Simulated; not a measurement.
## VSe2 monolayer (1T): vibrational entropy S against temperature, fitted and tested on a withheld row

System: VSe2 monolayer (1T), 1 V and 2 Se in the cell. Cell as run: a = 3.263, b = 3.263, c = 29.927 Å, angles 90.0, 90.0, 120.0°, 3 atoms. From the study “VSe2 monolayer (1T): phonons and vibrational spectra”.

Method: DFT PBEsol, scalar-relativistic, plane waves, PAW; PAW set soft_1. Settings shared by all rows: cutoff 420 eV, 20×20×1 k-mesh, 4×4×1 q-mesh, Gaussian occupations, smearing width 0.15 eV, collinear spin, PAW set soft 1, starting moments 0.38 0 0 μB. The run is spin-polarised, with a total moment of 0.37 μB a cell (absolute 0.48). Values taken over the cell's volume include its vacuum. The program's warnings: eigensolver not converged and symmetry narrowed by fft grid. The ferromagnetic order comes from parallel starting moments and need not be the ground state. In a sheet or slab the interpolated bending branch near Γ is rough, since the rotational sum rule isn't imposed. A phonon run warned that its eigensolver left some bands unconverged in a pass. The starting cell was built on a prototype and not taken from a measurement. These are harmonic frequencies at zero temperature: anharmonic shifts, linewidths and thermal expansion are left out.

Harmonic thermodynamic functions per atom, from the density of states. Interpolated from a 4×4×1 q mesh.

Results; the value marked ? is withheld:

```csv
temperature (K),vibrational entropy S (J/mol-atom/K)
0,0.00
100,12.33
200,25.47
300,34.64
400,41.46
500,46.86
600,?
700,55.10
800,58.40
900,61.31
1000,63.92
```

Choose a law, fit it, and give the withheld vibrational entropy S (temperature = 600 K).

**Law.** At high temperature the harmonic entropy is S = 3R [ln(T/θ₀) + 1] + b/T², with kθ₀ the geometric mean of ħω, so S − 3R ln T is a straight line in 1/T² (3R = 24.943 J/(mol K), T in K). Only rows from 300 K up are used. In symbols, S − 3R ln T = c0 + c1 (10⁴/T²), with vibrational entropy S in J/mol-atom/K.

**Fit.** Least squares on 7 rows: the means are 0.0388556 for 10⁴/T² and -108.166 for S − 3R ln T; the sums about the means are Sxx = 0.00819644 and Sxy = 0.0609284. So c1 = Sxy/Sxx = 7.4335 and c0 = -108.166 − c1 × 0.0388556 = -108.455.

```csv
temperature (K),10⁴/T²,S − 3R ln T,computed,fit,computed − fit
300,0.11111,-107.6317,34.64,34.643,-0.003
400,0.0625,-107.9875,41.46,41.457,0.003
500,0.04,-108.1535,46.86,46.856,0.004
700,0.020408,-108.3062,55.10,55.103,-0.003
800,0.015625,-108.3369,58.40,58.398,0.002
900,0.012346,-108.3649,61.31,61.312,-0.002
1000,0.01,-108.3829,63.92,63.922,-0.002
```

The intercept is 3R (1 − ln θ₀), so θ₀ = exp(1 − c0/3R) = 210 K, or 146 cm⁻¹.

**Prediction.** At temperature = 600 K, 10⁴/T² = 0.027778, the fit gives S − 3R ln T = -108.2485, so the law predicts 51.313 J/mol-atom/K. The computed value is 51.31 J/mol-atom/K, within one unit of its last digit of the prediction. The row lies between fitted rows, so this is an interpolation.

Cost of the run (DFPT phonons, PBEsol, spin-polarised, VSe2, 3 atoms, k-mesh 20×20×1, cutoff 420 eV, q-mesh 4×4×1): 16 min of wall time on 8 threads of Arm Neoverse V2, shared host.

[Logs are printed without paths, hosts, clocks, repeated set-up lines and the standing remarks that a program may print on its own settings, such as how far it seeks lower states.]

[Hosts, paths, dates, database ids (printed as entryN), source tags and the programs' standing remarks are cut or masked in the printed files.]
